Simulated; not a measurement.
# Al(111) / 5.25 Å vacuum / Al(111): current against voltage, part 2 of 2

How does Al(111) / 5.25 Å vacuum / Al(111) conduct as the bias rises, and where does the voltage fall?

unnamed code; plane-wave DFT, PBE, PAW files; density and current solved under bias between two reservoirs (Landauer), atoms on ideal sites; PAW set soft_1 (the session's first sound run).

So far. Step 2 (Current against voltage): The biased cycles converged, and the potential of a lead differs from one period to the next by at most 16 meV, within some hundredths of an eV as wanted.

## Step 4: The same junction, with changed settings: output.current_voltage.de = 0.035

The run is repeated with changed settings as a check of sensitivity.

This step: plane-wave DFT, PBE, PAW files; density and current solved under bias between two reservoirs (Landauer), atoms on ideal sites; changed: output.current_voltage.de = 0.035; PAW set soft_1.

File input.yaml:

```yaml
crystal:
  lattice:
    - [2.862347037, 0.0, 0.0]
    - [-1.4311735185, 2.4788652485, 0.0]
    - [0.0, 0.0, 65.9919313834]
  atoms:
    - { symbol: Al, position: [0.0, 0.0, 0.1060735737] }
    - { symbol: Al, position: [0.3333333333, 0.6666666667, 0.1414884574] }
    - { symbol: Al, position: [0.6666666667, 0.3333333333, 0.176903341] }
    - { symbol: Al, position: [0.0, 0.0, 0.2123182246] }
    - { symbol: Al, position: [0.3333333333, 0.6666666667, 0.2477331082] }
    - { symbol: Al, position: [0.6666666667, 0.3333333333, 0.2831479918] }
    - { symbol: Al, position: [0.0, 0.0, 0.3185628754] }
    - { symbol: Al, position: [0.3333333333, 0.6666666667, 0.353977759] }
    - { symbol: Al, position: [0.6666666667, 0.3333333333, 0.3893926426] }
    - { symbol: Al, position: [0.0, 0.0, 0.4248075262] }
    - { symbol: Al, position: [0.3333333333, 0.6666666667, 0.4602224098] }
    - { symbol: Al, position: [0.0, 0.0, 0.5397775902] }
    - { symbol: Al, position: [0.3333333333, 0.6666666667, 0.5751924738] }
    - { symbol: Al, position: [0.6666666667, 0.3333333333, 0.6106073574] }
    - { symbol: Al, position: [0.0, 0.0, 0.646022241] }
    - { symbol: Al, position: [0.3333333333, 0.6666666667, 0.6814371246] }
    - { symbol: Al, position: [0.6666666667, 0.3333333333, 0.7168520082] }
    - { symbol: Al, position: [0.0, 0.0, 0.7522668918] }
    - { symbol: Al, position: [0.3333333333, 0.6666666667, 0.7876817754] }
    - { symbol: Al, position: [0.6666666667, 0.3333333333, 0.823096659] }
    - { symbol: Al, position: [0.0, 0.0, 0.8585115426] }
    - { symbol: Al, position: [0.3333333333, 0.6666666667, 0.8939264263] }
kpoints:
  mp_grid: { grid: [8, 8, 1] }
hamiltonian:
  xc: pbe
  pseudopotentials: { kind: paw, paw: { folder: soft_1 } }
scf:
  occupations: { method: fermi_dirac, width: 0.1 }
  max_iter: 80
output:
  current_voltage:
    leads: [[4, 5], [15, 16]]
    bias: [0.3, 0.6, 1.0, 1.5, 2.0, 2.5, 3.0]
    kmesh: [18, 18]
    de: 0.035
    electrode_ends: [10, 11]
  write_potential: true
  write_density: true
  volumetric_format: npy
```

The run is started by

```bash
$ dft run input.yaml --threads 8 --pin off --max-ram 14336MiB --backend cpu --events-out ev --progress --plain --runs-dir out
```

Numbers of over 12 decimals in the logs are rounded to 6 here.

What it wrote:

```text
[...]
Crystal: 22 atoms, lattice volume = 468.237 Å³
Basis set: ecut = 420 eV, 9197 PW (Γ)
Bands: 55, of which v1, the nominal top of the filled ones, is band 33 counted from 1 (32 counted from 0)
Symmetry: 12 space group operations
[...]
k-points: 10 of 64
[...]
SCF iter   1: F=—  HF=-11825.570088 eV  |F-HF|=—  |Δ(HF+E_count)|=         —  Δρ=2.23e-2  dr2=3.37e1  ethr=3.10e-3  ⟨swp⟩=11.3  Hψ=3507  notcnv=0  defer=17
[...]
SCF iter   8: F=-11823.681205 eV  HF=-11823.681205 eV  |F-HF|=5.31e-8  |Δ(HF+E_count)|=   3.98e-8  Δρ=1.54e-6  dr2=7.98e-8  ethr=1.52e-10  ⟨swp⟩=41.6  Hψ=4387  notcnv=0
SCF 1 converged in 8 iterations: F = -11823.681205 eV  dr2 = 7.98e-8
[...]
bias +0 V, iteration  1: dr2 4.46e-1 eV, mean Fermi level 5.2315 eV
bias +0 V, iteration  2: dr2 3.17e-3 eV, mean Fermi level 5.2294 eV
bias +0 V, iteration  3: dr2 7.77e-5 eV, mean Fermi level 5.2286 eV
bias +0 V, iteration  4: dr2 3.96e-6 eV, mean Fermi level 5.2287 eV
bias +0 V, iteration  5: dr2 4.40e-7 eV, mean Fermi level 5.2287 eV
bias +0 V, iteration  6: dr2 1.36e-8 eV, mean Fermi level 5.2287 eV
bias +0.3 V, iteration  1: dr2 4.04e1 eV, mean Fermi level 5.2348 eV
bias +0.3 V, iteration  2: dr2 1.32e0 eV, mean Fermi level 5.2307 eV
bias +0.3 V, iteration  3: dr2 3.07e-2 eV, mean Fermi level 5.2281 eV
bias +0.3 V, iteration  4: dr2 7.80e-5 eV, mean Fermi level 5.2291 eV
bias +0.3 V, iteration  5: dr2 5.69e-6 eV, mean Fermi level 5.2290 eV
bias +0.3 V, iteration  6: dr2 1.35e-6 eV, mean Fermi level 5.2290 eV
bias +0.3 V, iteration  7: dr2 2.57e-7 eV, mean Fermi level 5.2291 eV
bias +0.3 V, iteration  8: dr2 2.03e-8 eV, mean Fermi level 5.2291 eV
bias +0.6 V, iteration  1: dr2 3.63e-4 eV, mean Fermi level 5.2294 eV
bias +0.6 V, iteration  2: dr2 9.11e-6 eV, mean Fermi level 5.2296 eV
bias +0.6 V, iteration  3: dr2 7.05e-7 eV, mean Fermi level 5.2296 eV
bias +0.6 V, iteration  4: dr2 7.19e-8 eV, mean Fermi level 5.2297 eV
bias +1 V, iteration  1: dr2 8.27e-4 eV, mean Fermi level 5.2304 eV
bias +1 V, iteration  2: dr2 8.04e-5 eV, mean Fermi level 5.2304 eV
bias +1 V, iteration  3: dr2 1.65e-6 eV, mean Fermi level 5.2305 eV
bias +1 V, iteration  4: dr2 2.73e-8 eV, mean Fermi level 5.2305 eV
bias +1.5 V, iteration  1: dr2 5.82e-4 eV, mean Fermi level 5.2320 eV
bias +1.5 V, iteration  2: dr2 3.77e-5 eV, mean Fermi level 5.2321 eV
bias +1.5 V, iteration  3: dr2 3.09e-6 eV, mean Fermi level 5.2319 eV
bias +1.5 V, iteration  4: dr2 9.09e-8 eV, mean Fermi level 5.2318 eV
bias +2 V, iteration  1: dr2 1.62e-3 eV, mean Fermi level 5.2325 eV
bias +2 V, iteration  2: dr2 3.45e-5 eV, mean Fermi level 5.2306 eV
bias +2 V, iteration  3: dr2 3.02e-6 eV, mean Fermi level 5.2304 eV
bias +2 V, iteration  4: dr2 1.68e-7 eV, mean Fermi level 5.2302 eV
bias +2 V, iteration  5: dr2 3.62e-8 eV, mean Fermi level 5.2302 eV
bias +2.5 V, iteration  1: dr2 1.86e-3 eV, mean Fermi level 5.2305 eV
bias +2.5 V, iteration  2: dr2 2.90e-5 eV, mean Fermi level 5.2288 eV
bias +2.5 V, iteration  3: dr2 3.87e-6 eV, mean Fermi level 5.2283 eV
bias +2.5 V, iteration  4: dr2 2.04e-7 eV, mean Fermi level 5.2280 eV
bias +2.5 V, iteration  5: dr2 2.53e-8 eV, mean Fermi level 5.2279 eV
bias +3 V, iteration  1: dr2 1.30e-3 eV, mean Fermi level 5.2283 eV
bias +3 V, iteration  2: dr2 4.97e-5 eV, mean Fermi level 5.2272 eV
bias +3 V, iteration  3: dr2 2.40e-6 eV, mean Fermi level 5.2268 eV
bias +3 V, iteration  4: dr2 7.63e-7 eV, mean Fermi level 5.2267 eV
bias +3 V, iteration  5: dr2 2.02e-7 eV, mean Fermi level 5.2266 eV
bias +3 V, iteration  6: dr2 1.87e-8 eV, mean Fermi level 5.2266 eV
transmission: 109 of 1073 steps passed
transmission: 225 of 1073 steps passed
[...]
transmission: 1073 of 1073 steps passed
[...]
SCF converged after 8 iterations
Free energy (F): -11823.681205 eV
[...]
Internal energy: -11823.375932 eV  (E = F + TS)
E sigma→0 (E₀):  -11823.528568 eV
Entropy (-TS):   -0.305273 eV (-13.876 meV/atom)
Fermi energy:    5.214298 eV
[...]
--- Band table (eV; the first three rows and the last of 10) ---
  k-point 0: bands = [... 29 lower, 4.9801, 6.0594, 6.3018, 7.2787, 7.6105, 8.3840, 8.7749, 9.1204, ... 18 higher]
  k-point 1: bands = [... 29 lower, 5.3215, 6.3973, 6.6347, 7.6088, 7.9334, 8.7141, 9.0954, 9.4626, ... 18 higher]
  k-point 2: bands = [... 29 lower, 6.2065, 6.9561, 7.0449, 7.4002, 7.4667, 7.7436, 7.7452, 7.8495, ... 18 higher]
  k-point 9: bands = [... 29 lower, 4.0133, 4.1271, 4.1317, 4.1798, 4.1813, 4.3991, 4.3992, 4.5936, ... 18 higher]
--- Current–voltage curve ---
[...]
electrodes : end at 30.37 and 35.62 Å
  density    : 98 bands, filled at a thermal energy of 1.000e-1 eV; current at 300 K
[...]
At 0 V the conductance is 3.8306e-6 S, 5.3988e13 S/m².
```

The job ended after 4.7 min (8 threads of AMD EPYC 7R43, shared host; peak memory 2.5 GiB; 32 min of CPU time).

This step gave:

- current at 1.5 V: 5.64e-6 A
- current at 2 V: 7.52e-6 A

Cell area 7.095 Å². Table of current through one cell, I by bias:

```tsv
bias (V)	current through one cell, I (μA)
0.00	0
0.30	1.09
0.60	2.23
1.00	3.75
1.50	5.64
2.00	7.52
2.50	9.51
3.00	11.6
```

Curves for up to five of the biases; the window between the two Fermi levels is ±V/2. The transmission per spin, zone mean by energy, zero at the mean Fermi level; read off at these points:

```tsv
energy (eV)	0 V	0.6 V	1.5 V	2 V	3 V
-1.70	-	-	-	-	0.0127
-1.60	-	-	-	-	0.0130
-1.50	-	-	-	-	0.0140
-1.40	-	-	-	-	0.0162
-1.30	-	-	-	-	0.0173
-1.20	-	-	-	0.0190	0.0184
-1.10	-	-	-	0.0205	0.0190
-1.00	-	-	0.0220	0.0214	0.0207
-0.90	-	-	0.0234	0.0224	0.0218
-0.80	-	-	0.0257	0.0241	0.0244
-0.70	-	-	0.0319	0.0258	0.0265
-0.60	-	-	0.0326	0.0292	0.0282
-0.50	-	0.0333	0.0313	0.0317	0.0292
-0.42	-	0.0375	0.0578	0.0336	0.0300
-0.40	-	0.0374	0.0432	0.0342	0.0305
-0.30	-	0.0386	0.0371	0.0360	0.0354
-0.24	0.0396	0.0429	0.0387	0.0614	0.0350
-0.20	0.0402	0.0449	0.0400	0.0390	0.0357
-0.10	0.0425	0.0429	0.0433	0.0417	0.0403
-0.04	0.0440	0.0662	0.0463	0.0436	0.0413
0.00	0.0464	0.0465	0.0530	0.0449	0.0424
0.04	0.0527	0.0466	0.0506	0.0463	0.0435
0.10	0.0500	0.0476	0.0499	0.0485	0.0454
0.14	0.0683	0.0490	0.0510	0.0504	0.0467
0.20	0.0515	0.0508	0.0568	0.0533	0.0478
0.30	-	0.0702	0.0564	0.0598	0.0521
0.32	-	0.0807	0.0566	0.0608	0.0529
0.40	-	0.0613	0.0643	0.0620	0.0563
0.50	-	0.0627	0.0621	0.0657	0.0613
0.60	-	-	0.0692	0.0672	0.0650
0.70	-	-	0.0685	0.0688	0.0721
0.80	-	-	0.0732	0.0721	0.0759
0.84	-	-	0.0925	0.0740	0.0761
0.90	-	-	0.0769	0.0767	0.0825
1.00	-	-	0.0845	0.0840	0.0840
1.10	-	-	-	0.0939	0.0995
1.20	-	-	-	0.0920	0.0903
1.30	-	-	-	-	0.0952
1.40	-	-	-	-	0.0994
1.50	-	-	-	-	0.109
1.60	-	-	-	-	0.113
1.70	-	-	-	-	0.120
```

Table of open channels of the leads at 0 V, zone mean by energy, zero at the Fermi level:

```tsv
energy (eV)	channels left	channels right
-0.280	1.28	1.28
-0.245	1.28	1.28
-0.210	1.28	1.28
-0.175	1.35	1.35
-0.140	1.35	1.35
-0.105	1.28	1.28
-0.070	1.32	1.32
-0.035	1.30	1.30
0.000	1.34	1.34
0.035	1.37	1.37
0.070	1.37	1.37
0.105	1.37	1.37
0.140	1.37	1.37
0.175	1.30	1.30
0.210	1.34	1.34
0.245	1.37	1.37
0.280	1.43	1.43
```

Table of Hartree potential energy less that at 0 V, planar mean by z:

```tsv
z (Å)	0.3 V (eV)	0.6 V (eV)	1 V (eV)	1.5 V (eV)	2 V (eV)	2.5 V (eV)	3 V (eV)
0.0	-0.00392	-0.0104	-0.0189	-0.0289	-0.0263	-0.0204	-0.0174
2.5	0.0693	0.138	0.230	0.338	0.460	0.582	0.702
5.0	0.137	0.276	0.460	0.683	0.915	1.14	1.37
7.5	0.150	0.301	0.502	0.752	1.00	1.25	1.50
10.0	0.149	0.300	0.501	0.751	0.999	1.24	1.49
12.5	0.149	0.299	0.498	0.747	0.993	1.24	1.48
15.0	0.148	0.297	0.497	0.743	0.990	1.23	1.48
17.5	0.148	0.296	0.494	0.740	0.985	1.23	1.47
20.0	0.147	0.294	0.490	0.736	0.979	1.22	1.46
22.5	0.146	0.293	0.489	0.734	0.977	1.22	1.46
25.0	0.146	0.293	0.488	0.732	0.976	1.22	1.46
27.5	0.147	0.294	0.489	0.735	0.979	1.22	1.46
30.0	0.146	0.292	0.486	0.731	0.974	1.21	1.45
32.5	0.0609	0.124	0.211	0.326	0.445	0.569	0.697
35.0	-0.148	-0.296	-0.493	-0.741	-0.992	-1.24	-1.49
37.5	-0.144	-0.288	-0.480	-0.722	-0.967	-1.21	-1.45
40.0	-0.145	-0.290	-0.484	-0.729	-0.974	-1.22	-1.46
42.5	-0.145	-0.290	-0.485	-0.729	-0.974	-1.22	-1.47
45.0	-0.143	-0.287	-0.479	-0.719	-0.962	-1.21	-1.45
47.5	-0.143	-0.287	-0.479	-0.719	-0.963	-1.21	-1.45
50.0	-0.147	-0.295	-0.492	-0.738	-0.988	-1.24	-1.49
52.5	-0.151	-0.302	-0.502	-0.749	-1.00	-1.25	-1.50
55.0	-0.148	-0.297	-0.496	-0.743	-0.993	-1.24	-1.49
57.5	-0.149	-0.295	-0.492	-0.739	-0.987	-1.24	-1.49
60.0	-0.150	-0.301	-0.502	-0.750	-1.01	-1.26	-1.51
62.5	-0.105	-0.215	-0.361	-0.534	-0.702	-0.859	-1.02
65.0	-0.0330	-0.0693	-0.117	-0.174	-0.219	-0.259	-0.303
```

The conductance at 0 V is unchanged within 0.05 %.

## Step 5: What came out

```
conductance at 0 V       : 5.4e13 S/m²
current density at 0.3 V : 1.53e13 A/m²
current density at 0.6 V : 3.14e13 A/m²
current density at 1 V   : 5.28e13 A/m²
current density at 1.5 V : 7.96e13 A/m²
current density at 2 V   : 1.06e14 A/m²
current density at 2.5 V : 1.34e14 A/m²
current density at 3 V   : 1.63e14 A/m²
voltage drop at 3 V      : 2.92 V
```

What this shows: The junction passes 1.6e14 A/m² at 3 V and has a conductance of 5.4e13 S/m² at 0 V. With 0.049 G0 per surface cell the junction is in the tunnelling regime. 97.3 % of the bias falls between the cuts in the two leads at 3 V, the rest at the reservoirs. I/V changes by a factor of 1.1 from 0.3 to 3 V: the curve is close to ohmic. At such a bias the atoms are still frozen at their places and the functional is that of the ground state; both are approximations. On every other k-point the current differs by up to 2.3 % (at 0.3 V), a sign, though no proof, that the mesh serves.

[Logs are printed without paths, hosts, clocks, repeated set-up lines and the standing remarks that a program may print on its own settings, such as how far it seeks lower states.]

[Hosts, paths, dates, database ids (printed as entryN), source tags and the programs' standing remarks are cut or masked in the printed files.]
